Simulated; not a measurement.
# 1T-CaCl2 monolayer in a perpendicular field, part 2 of 3

Aim: how the 1T-CaCl2 monolayer screens a field along its normal, and what the field does to its bands. A positive field points along +c.

Plane-wave DFT, PBE-D3(BJ), built-in PAW (the session's first sound run).

So far. Step 2 (Relaxation): The lattice constant a goes from 3.762 to 4.070 Å.

### 3. Atoms held, field 0

A sawtooth potential applies the field, turning back in the middle of the vacuum. With the dipole correction the typed value is the field outside the slab. The induced dipole is small, so the SCF threshold is tight.

The cell differs from the one that the last finished run ended in (c 30.295 → 20.840 Å).

Input file input.yaml:

```yaml
crystal:
  lattice:
    - [4.0700978654, 0.0, 0.0]
    - [-2.0350489327, 3.5248081474, 0.0]
    - [0.0, 0.0, 20.8395368108]
  atoms:
    - { symbol: Cl, position: [0.6666666667, 0.3333333333, 0.431871403] }
    - { symbol: Ca, position: [0.0, 0.0, 0.5] }
    - { symbol: Cl, position: [0.3333333333, 0.6666666667, 0.568128597] }
kpoints:
  mp_grid: { grid: [12, 12, 1] }
  band_path:
    path: [[0, 0, 0], [0.5, 0, 0], [0.33333333, 0.33333333, 0], [0, 0, 0]]
    npoints: 16
hamiltonian:
  xc: pbe
  dispersion: d3bj
scf:
  occupations: { method: fermi_dirac, width: 0.05 }
  convergence: { dr2_threshold: 1.0e-10 }
efield:
  axis: 3
  dipole_correction: true
  ramp_position: 0.97
  ramp_width: 0.06
  amplitude: 0
output:
  dos: { projected: true, e_range: [-6, 5] }
  bader: true
  write_potential: true
  write_density: true
  volumetric_format: npy
  elf: true
```

On the command line:

```console
> dft run input.yaml --threads 2 --pin off --max-ram 3072MiB --backend cpu --events-out ev --progress --plain --runs-dir out
```

Numbers of over 12 decimals in the logs are rounded to 6 here.

Log:

```text
[...]
Crystal: 3 atoms, lattice volume = 298.971 Å³
Basis set: ecut = 420 eV, 5841 PW (Γ)
Bands: 16, of which v1, the nominal top of the filled ones, is band 12 counted from 1 (11 counted from 0)
Symmetry: 6 space group operations
k-points: 19 of 144 (time reversal used)
[...]
SCF iter   1: F=—  HF=-3983.504266 eV  |F-HF|=—  |Δ(HF+E_count)|=         —  Δρ=4.09e-4  dr2=2.96e-3  ethr=1.77e-3  p=0.000 e·Å  D=2.34e-15 V/Å  ΔV_dip=-0.00 eV  dr2_dipole=1.89e-8  V_vac-E_F(+/−)=5.16/5.16 eV  ⟨swp⟩=13.9  Hψ=2872  notcnv=0
efield: sawtooth ramp at fractional position 0.9700 (set: `efield.ramp_position`, or a place that a band, a saddle search or an elastic batch's reference lends), width 0.0600; the density the first Hamiltonian is built on has a dipole p = 0.000 e·Å; the dipole correction subtracts the counter field D = 2.34e-15 V/Å, which shifts the + side's vacuum level by -0.00 eV against the − side's; the planar-averaged density in the ramp window peaks in size at 1.9e-7 e/Å³
[...]
SCF iter   2: F=—  HF=-3983.506519 eV  |F-HF|=—  |Δ(HF+E_count)|=   2.25e-3  Δρ=6.07e-4  dr2=3.23e-3  ethr=1.23e-5  p=-0.000 e·Å  D=-7.55e-5 V/Å  ΔV_dip=0.00 eV  dr2_dipole=5.81e-8  V_vac-E_F(+/−)=5.28/5.28 eV  ⟨swp⟩=2.2  Hψ=738  notcnv=0
[...]
SCF iter  10: F=-3983.505884 eV  HF=-3983.505884 eV  |F-HF|=5.73e-11  |Δ(HF+E_count)|=   2.11e-9  Δρ=9.82e-8  dr2=8.00e-11  ethr=1.00e-12  p=-0.000 e·Å  D=-1.65e-7 V/Å  ΔV_dip=0.00 eV  dr2_dipole=1.77e-13  V_vac-E_F(+/−)=5.28/5.28 eV  ⟨swp⟩=2.8  Hψ=1076  notcnv=0
SCF 1 converged in 10 iterations: F = -3983.505884 eV  dr2 = 8.00e-11
[...]
NSCF: frozen V_eff on 49 k-points
efield: sawtooth ramp at fractional position 0.9700 (kept from the solve that this one continues, or follows in the run), width 0.0600; the density the first Hamiltonian is built on has a dipole p = -0.000 e·Å; the dipole correction subtracts the counter field D = -1.65e-7 V/Å, which shifts the + side's vacuum level by +0.00 eV against the − side's; the planar-averaged density in the ramp window peaks in size at 1.5e-7 e/Å³
[...]
SCF converged after 10 iterations
Free energy (F): -3983.505884 eV
[...]
Internal energy: -3983.505884 eV  (E = F + TS)
E sigma→0 (E₀):  -3983.505884 eV
Fermi energy:    -2.586784 eV
Dipole field:    D = 0.000000 V/Å  (p = 0.000000 e·Å, saw-weighted, corrected)
Work function:   Φ+ = 5.2832 eV   Φ− = 5.2832 eV
Levels:          The Fermi level and band energies are counted from a zero that moves with the ramp; work functions are not
[...]
--- Band table (eV; the first three rows and the last of 19) ---
  k-point 0: bands = [... 8 lower, -6.3877, -5.6453, -5.6087, -5.6087, 0.6847, 0.9912, 0.9912, 1.5854]
  k-point 1: bands = [... 8 lower, -6.3804, -5.7212, -5.6407, -5.5969, 0.8224, 0.9552, 1.0671, 1.5948]
  k-point 2: bands = [... 8 lower, -6.3596, -5.9838, -5.7268, -5.5321, 0.7335, 1.2748, 1.3120, 1.6209]
  k-point 18: bands = [... 8 lower, -6.8427, -6.1589, -5.9755, -5.9755, 1.2503, 1.4459, 1.4459, 2.6684]
--- Bader charges: 3 sites ---
  site symbol  charge [e]  shift [e]
     0     Cl     -0.7784     0.0000
     1     Ca      1.5568     0.0001
     2     Cl     -0.7784     0.0000
  estimated error of the sums over rays = 3.6e-4 e
```

The job ended after 18 s (2 threads of Arm Neoverse V1, shared host; peak memory 0.47 GiB; 35 s of CPU time).

This step gave:

- dipole along the normal: 4.92e-7 e·Å
- gap along the path: 5.793 eV
- smallest direct gap along the path: 6.054 eV
- ionisation energy, upper face: 8.217 eV
- electron affinity, upper face: 2.424 eV
- gap, the smaller of path and mesh: 5.793 eV

Running mean over a fixed 2.7 Å (it still follows the layers) of the planar mean; the ramp of the sawtooth is left out. Table of electron's electrostatic potential energy less the Fermi level by z:

```
z (Å)  electron's electrostatic potential energy less the Fermi level (eV)
  3.0                                                                 5.28
  3.5                                                                 5.28
  4.0                                                                 5.28
  4.5                                                                 5.28
  5.0                                                                 5.28
  5.5                                                                 5.28
  6.0                                                                 5.27
  6.5                                                                 5.20
  7.0                                                                 4.82
  7.5                                                                 3.54
  8.0                                                                 1.74
  8.5                                                               0.0753
  9.0                                                                -2.00
  9.5                                                                -4.05
 10.0                                                                -4.95
 10.5                                                                -5.09
 11.0                                                                -4.79
 11.5                                                                -3.48
 12.0                                                                -1.27
 12.5                                                                0.612
 13.0                                                                 2.32
 13.5                                                                 4.05
 14.0                                                                 5.02
 14.5                                                                 5.23
 15.0                                                                 5.27
 15.5                                                                 5.28
 16.0                                                                 5.28
 16.5                                                                 5.28
 17.0                                                                 5.28
 17.5                                                                 5.28
```

The density of states has structure finer than the step of the table below, so its rows give means over 0.25 eV, whole bins alone (the curve runs from -6 to 3.87 eV). Peaks (eV: height): -4.370: 12.2, -4.240: 40.6, -3.770: 18.8, -3.600: 16.2, -3.460: 13.8, -2.940: 13.3, 3.370: 6.35.

Density of states against energy, zero at the Fermi level of the run, which the smearing sets inside the gap; means over each step:

energy (eV), density of states (states/eV a cell) and a bar:
```
    -5.00        0.0 
    -4.75        1.7 #####
    -4.50        5.3 ################
    -4.25        7.2 ######################
    -4.00        2.6 ########
    -3.75        8.3 ##########################
    -3.50        9.8 ##############################
    -3.25        6.4 ####################
    -3.00        5.5 #################
    -2.75        0.0 
    -2.50        0.0 
    -2.25        0.0 
    -2.00        0.0 
    -1.75        0.0 
    -1.50        0.0 
    -1.25        0.0 
    -1.00        0.0 
    -0.75        0.0 
    -0.50        0.0 
    -0.25        0.0 
     0.00        0.0 
     0.25        0.0 
     0.50        0.0 
     0.75        0.0 
     1.00        0.0 
     1.25        0.0 
     1.50        0.0 
     1.75        0.0 
     2.00        0.0 
     2.25        0.0 
     2.50        0.0 
     2.75        0.0 
     3.00        2.2 #######
     3.25        3.5 ###########
     3.50        2.5 ########
```

Projected DOS per atom over height of the atomic layer and energy from the Fermi level. Layers: Cl Ca Cl from below.

Ten even steps from '0' (0.00 states/eV) to '9' (4.58 states/eV), each cell a mean:
```
000
000
000
000
000
000
000
000
000
000
000
000
000
000
000
505
909
404
606
000
000
000
```
Columns: height of the atomic layer (Å) from 9 to 11.8; rows upwards: energy from the Fermi level (eV) from -5.96 to 3.85.

The electronic bands at the labelled points (eV, zero at the Fermi level of the run, which the smearing sets inside the gap):

```
  point  band 9  band 10  band 11  band 12  band 13  band 14  band 15  band 16
      Γ   -3.80    -3.06    -3.02    -3.02     3.27     3.58     3.58     4.17
halfway   -3.74    -3.62    -3.26    -2.95     3.16     4.15     4.18     4.37
      M   -3.61    -3.54    -3.39    -3.34     2.86     4.45     4.74     5.34
halfway   -3.84    -3.61    -3.36    -3.36     3.22     4.28     4.41     5.19
      K   -4.26    -3.57    -3.39    -3.39     3.84     4.03     4.03     5.26
halfway   -3.79    -3.66    -3.35    -2.97     3.41     3.69     4.49     4.61
      Γ   -3.80    -3.06    -3.02    -3.02     3.27     3.58     3.58     4.17
```

The electronic bands as a text plot (rows in eV, shown from -4.8 to 4.2 only):

```
    4.0 |+     +++++                 ++++++++            +++    +
    3.6 |++++++                      +++  +++++++++++++++++++++++
    3.2 |++++++++++++             +++               ++++++   ++++
    2.9 |            +++++++++++++
    2.5 |
    2.1 |
    1.7 |
    1.4 |
    1.0 |
    0.6 |
    0.3 |
   -0.1 |
   -0.5 |
   -0.9 |
   -1.2 |
   -1.6 |
   -2.0 |
   -2.4 |
   -2.7 |
   -3.1 |*******************                 ********************
   -3.5 |      *********************************************
   -3.8 |****************        *****         ******************
   -4.2 |      *********************************************
   -4.6 |******     ********************    ********        *****
         Γ                   M           K                      Γ
```

Valence density in the ca plane at fractional y = 0.000, with atoms of Ca within 0.2 Å of it. It is the smooth field of the valence electrons, not physical close to the nuclei.

Ten steps, logarithmic in the rise over the least value, from '0' (0.0 e/Å³) to '9' (6.6 e/Å³), each cell a mean:
```
00000000000000000000036998620000000000000000
00000000000000000000124676421000000000000000
00000000000000000001112343211100000000000000
00000000000000000012222111222210000000000000
00000000000000000112332111233210000000000000
00000000000000000123332111233210000000000000
00000000000000000012322111222210000000000000
00000000000000000011222222222110000000000000
00000000000000000001113565311100000000000000
00000000000000000000125888520000000000000000
00000000000000000000037999630000000000000000
```
Columns run along c (16.0 Å, from fractional 0.08 to 0.85 of the cell), rows up along a (4.1 Å). Atoms in or near the plane, at fractional coordinates: Ca at (0.50, 0.00).

Electrostatic potential energy in the ca plane at fractional y = 0.000, with atoms of Ca within 0.2 Å of it. With pseudopotentials it is smooth inside the atoms' cores, unlike the true potential.

Ten even steps from '0' (-27 eV) to '9' (3 eV), each cell a mean:
```
99999999999999999999851000168999999999999999
99999999999999999999874000478999999999999999
99999999999999999999887545788999999999999999
99999999999999999999988878889999999999999999
99999999999999999999888888888999999999999999
99999999999999999999888888888999999999999999
99999999999999999999888888888999999999999999
99999999999999999999887767789999999999999999
99999999999999999999875313678999999999999999
99999999999999999999862000268999999999999999
99999999999999999998750000158999999999999999
```
Columns run along c (16.0 Å, from fractional 0.08 to 0.85 of the cell; values clipped at the 3rd and 97th percentile), rows up along a (4.1 Å). Atoms in or near the plane, at fractional coordinates: Ca at (0.50, 0.00).

ELF in the ca plane at fractional y = 0.000, with atoms of Ca within 0.2 Å of it. It is the smooth field of the valence electrons, not physical close to the nuclei.

Values, 6 rows by 16 columns, each cell a mean:
```
0.00 0.00 0.00 0.00 0.00 0.00 0.02 0.09 0.75 0.62 0.04 0.01 0.00 0.00 0.00 0.00
0.00 0.00 0.00 0.00 0.00 0.02 0.23 0.35 0.20 0.18 0.38 0.16 0.01 0.00 0.00 0.00
0.00 0.00 0.00 0.00 0.00 0.08 0.48 0.72 0.25 0.39 0.72 0.37 0.04 0.00 0.00 0.00
0.00 0.00 0.00 0.00 0.00 0.06 0.44 0.67 0.20 0.32 0.68 0.33 0.03 0.00 0.00 0.00
0.00 0.00 0.00 0.00 0.00 0.01 0.14 0.20 0.35 0.27 0.23 0.09 0.01 0.00 0.00 0.00
0.00 0.00 0.00 0.00 0.00 0.00 0.01 0.10 0.79 0.69 0.03 0.01 0.00 0.00 0.00 0.00
```
Columns run along c (16.0 Å, from fractional 0.08 to 0.85 of the cell), rows up along a (4.1 Å). Atoms in or near the plane, at fractional coordinates: Ca at (0.50, 0.00).

The gap is 5.79 eV, with the valence edge 8.22 eV and the conduction edge 2.42 eV under the upper vacuum level.

### 4. Single point, field 0.05 V/Å

input.yaml, as its differences from that of step 3:

```diff
@@ -25,6 +25,4 @@
   ramp_width: 0.06
-  amplitude: 0
+  amplitude: 0.05
 output:
-  dos: { projected: true, e_range: [-6, 5] }
-  bader: true
   write_potential: true
@@ -32,2 +30 @@
   volumetric_format: npy
-  elf: true
```

Log:

```text
[...]
Crystal: 3 atoms, lattice volume = 298.971 Å³
Basis set: ecut = 420 eV, 5841 PW (Γ)
Bands: 16, of which v1, the nominal top of the filled ones, is band 12 counted from 1 (11 counted from 0)
Symmetry: 6 space group operations
k-points: 19 of 144 (time reversal used)
[...]
--- Band table (eV; the first three rows and the last of 19) ---
  k-point 0: bands = [... 8 lower, -6.3883, -5.6451, -5.6083, -5.6083, 0.6828, 0.9912, 0.9912, 1.5812]
  k-point 1: bands = [... 8 lower, -6.3810, -5.7208, -5.6403, -5.5966, 0.8207, 0.9546, 1.0671, 1.5903]
  k-point 2: bands = [... 8 lower, -6.3602, -5.9833, -5.7263, -5.5319, 0.7333, 1.2748, 1.3095, 1.6163]
  k-point 18: bands = [... 8 lower, -6.8301, -6.1585, -5.9897, -5.9610, 1.2502, 1.4446, 1.4470, 2.6664]
[key lines of the parts left out:]
SCF converged after 10 iterations
Free energy (F): -3983.506244 eV
Fermi energy:    -2.586726 eV
Dipole field:    D = 0.008702 V/Å  (p = 0.014378 e·Å, saw-weighted, corrected)
```

Run time: 11 s. Hardware: 2 threads; peak memory 0.44 GiB; 22 s of CPU time.

The dipole is 0.0144 e·Å, and the gap 5.793 eV.

### 5. Atoms held, field -0.05 V/Å

input.yaml, as its differences from that of step 4:

```diff
@@ -25,3 +25,3 @@
   ramp_width: 0.06
-  amplitude: 0.05
+  amplitude: -0.05
 output:
```

Log:

```text
[...]
Crystal: 3 atoms, lattice volume = 298.971 Å³
Basis set: ecut = 420 eV, 5841 PW (Γ)
Bands: 16, of which v1, the nominal top of the filled ones, is band 12 counted from 1 (11 counted from 0)
Symmetry: 6 space group operations
k-points: 19 of 144 (time reversal used)
[...]
--- Band table (eV; the first three rows and the last of 19) ---
  k-point 0: bands = [... 8 lower, -6.3883, -5.6451, -5.6083, -5.6083, 0.6828, 0.9912, 0.9912, 1.5812]
  k-point 1: bands = [... 8 lower, -6.3810, -5.7208, -5.6403, -5.5966, 0.8207, 0.9546, 1.0671, 1.5903]
  k-point 2: bands = [... 8 lower, -6.3602, -5.9833, -5.7263, -5.5319, 0.7333, 1.2748, 1.3095, 1.6163]
  k-point 18: bands = [... 8 lower, -6.8301, -6.1585, -5.9897, -5.9610, 1.2502, 1.4446, 1.4470, 2.6664]
[key lines of the parts left out:]
SCF converged after 10 iterations
Free energy (F): -3983.506244 eV
Fermi energy:    -2.586726 eV
Dipole field:    D = -0.008702 V/Å  (p = -0.014377 e·Å, saw-weighted, corrected)
```

The job ended after 11 s (2 threads; peak memory 0.44 GiB).

The dipole is -0.0144 e·Å, and the gap 5.793 eV.

### 6. Atoms held, field 0.1 V/Å

input.yaml, as its differences from that of step 5:

```diff
@@ -25,3 +25,3 @@
   ramp_width: 0.06
-  amplitude: -0.05
+  amplitude: 0.1
 output:
```

Log:

```text
[...]
Crystal: 3 atoms, lattice volume = 298.971 Å³
Basis set: ecut = 420 eV, 5841 PW (Γ)
Bands: 16, of which v1, the nominal top of the filled ones, is band 12 counted from 1 (11 counted from 0)
Symmetry: 6 space group operations
k-points: 19 of 144 (time reversal used)
[...]
--- Band table (eV; the first three rows and the last of 19) ---
  k-point 0: bands = [... 8 lower, -6.3899, -5.6445, -5.6072, -5.6072, 0.6771, 0.9909, 0.9909, 1.5676]
  k-point 1: bands = [... 8 lower, -6.3827, -5.7198, -5.6391, -5.5959, 0.8157, 0.9529, 1.0668, 1.5764]
  k-point 2: bands = [... 8 lower, -6.3622, -5.9818, -5.7249, -5.5313, 0.7327, 1.2745, 1.3018, 1.6033]
  k-point 18: bands = [... 8 lower, -6.8183, -6.1572, -6.0035, -5.9462, 1.2497, 1.4431, 1.4480, 2.6641]
[key lines of the parts left out:]
SCF converged after 11 iterations
Free energy (F): -3983.507322 eV
Fermi energy:    -2.586570 eV
Dipole field:    D = 0.017404 V/Å  (p = 0.028755 e·Å, saw-weighted, corrected)
```

The job ended after 11 s (2 threads; peak memory 0.45 GiB).

The dipole is 0.0288 e·Å, and the gap 5.792 eV.

### 7. Atoms held, field 0.2 V/Å

input.yaml, as its differences from that of step 6:

```diff
@@ -25,3 +25,3 @@
   ramp_width: 0.06
-  amplitude: 0.1
+  amplitude: 0.2
 output:
```

Log:

```text
[...]
Crystal: 3 atoms, lattice volume = 298.971 Å³
Basis set: ecut = 420 eV, 5841 PW (Γ)
Bands: 16, of which v1, the nominal top of the filled ones, is band 12 counted from 1 (11 counted from 0)
Symmetry: 6 space group operations
k-points: 19 of 144 (time reversal used)
[...]
--- Band table (eV; the first three rows and the last of 19) ---
  k-point 0: bands = [... 8 lower, -6.3964, -5.6420, -5.6028, -5.6028, 0.6526, 0.9900, 0.9900, 1.4968]
  k-point 1: bands = [... 8 lower, -6.3895, -5.7156, -5.6344, -5.5932, 0.7930, 0.9464, 1.0659, 1.5140]
  k-point 2: bands = [... 8 lower, -6.3700, -5.9758, -5.7192, -5.5290, 0.7299, 1.2661, 1.2736, 1.5585]
  k-point 18: bands = [... 8 lower, -6.7971, -6.1522, -6.0298, -5.9160, 1.2478, 1.4397, 1.4494, 2.6586]
[key lines of the parts left out:]
SCF converged after 11 iterations
Free energy (F): -3983.511636 eV
Fermi energy:    -2.585956 eV
Dipole field:    D = 0.034812 V/Å  (p = 0.057517 e·Å, saw-weighted, corrected)
```

Run time: 11 s. Hardware: 2 threads; peak memory 0.44 GiB.

The dipole is 0.0575 e·Å, and the gap 5.788 eV.

### 8. Atoms held, field 0.3 V/Å

input.yaml, as its differences from that of step 7:

```diff
@@ -25,4 +25,6 @@
   ramp_width: 0.06
-  amplitude: 0.2
+  amplitude: 0.3
 output:
+  dos: { projected: true, e_range: [-6, 5] }
+  bader: true
   write_potential: true
@@ -30 +32,2 @@
   volumetric_format: npy
+  elf: true
```

Log:

```text
[...]
Crystal: 3 atoms, lattice volume = 298.971 Å³
Basis set: ecut = 420 eV, 5841 PW (Γ)
Bands: 16, of which v1, the nominal top of the filled ones, is band 12 counted from 1 (11 counted from 0)
Symmetry: 6 space group operations
k-points: 19 of 144 (time reversal used)
[...]
k-point 2: bands = [... 8 lower, -6.3826, -5.9661, -5.7101, -5.5252, 0.7244, 1.1833, 1.2721, 1.4887]
  k-point 18: bands = [... 8 lower, -6.7795, -6.1441, -6.0538, -5.8851, 1.2446, 1.4356, 1.4501, 2.6517]
--- Bader charges: 3 sites ---
  site symbol  charge [e]  shift [e]
     0     Cl     -0.7863     0.0000
     1     Ca      1.5566     0.0001
     2     Cl     -0.7703     0.0000
  estimated error of the sums over rays = 3.5e-4 e
[key lines of the parts left out:]
SCF converged after 11 iterations
Free energy (F): -3983.518826 eV
Fermi energy:    -2.584954 eV
Dipole field:    D = 0.052228 V/Å  (p = 0.086291 e·Å, saw-weighted, corrected)
```

It took 18 s on 2 threads; peak memory 0.46 GiB; 36 s of CPU time.

The dipole is 0.0863 e·Å, and the gap 5.782 eV.

(Part 2 of 3 ends here.)

[Logs are printed without paths, hosts, clocks, repeated set-up lines and the standing remarks that a program may print on its own settings, such as how far it seeks lower states.]

[Hosts, paths, dates, database ids (printed as entryN), source tags and the programs' standing remarks are cut or masked in the printed files.]

[Maps of the electrostatic potential energy from the program leave out the sawtooth potential of an applied field or a dipole correction, so their vacuum need not be flat; planar profiles and work functions include it.]
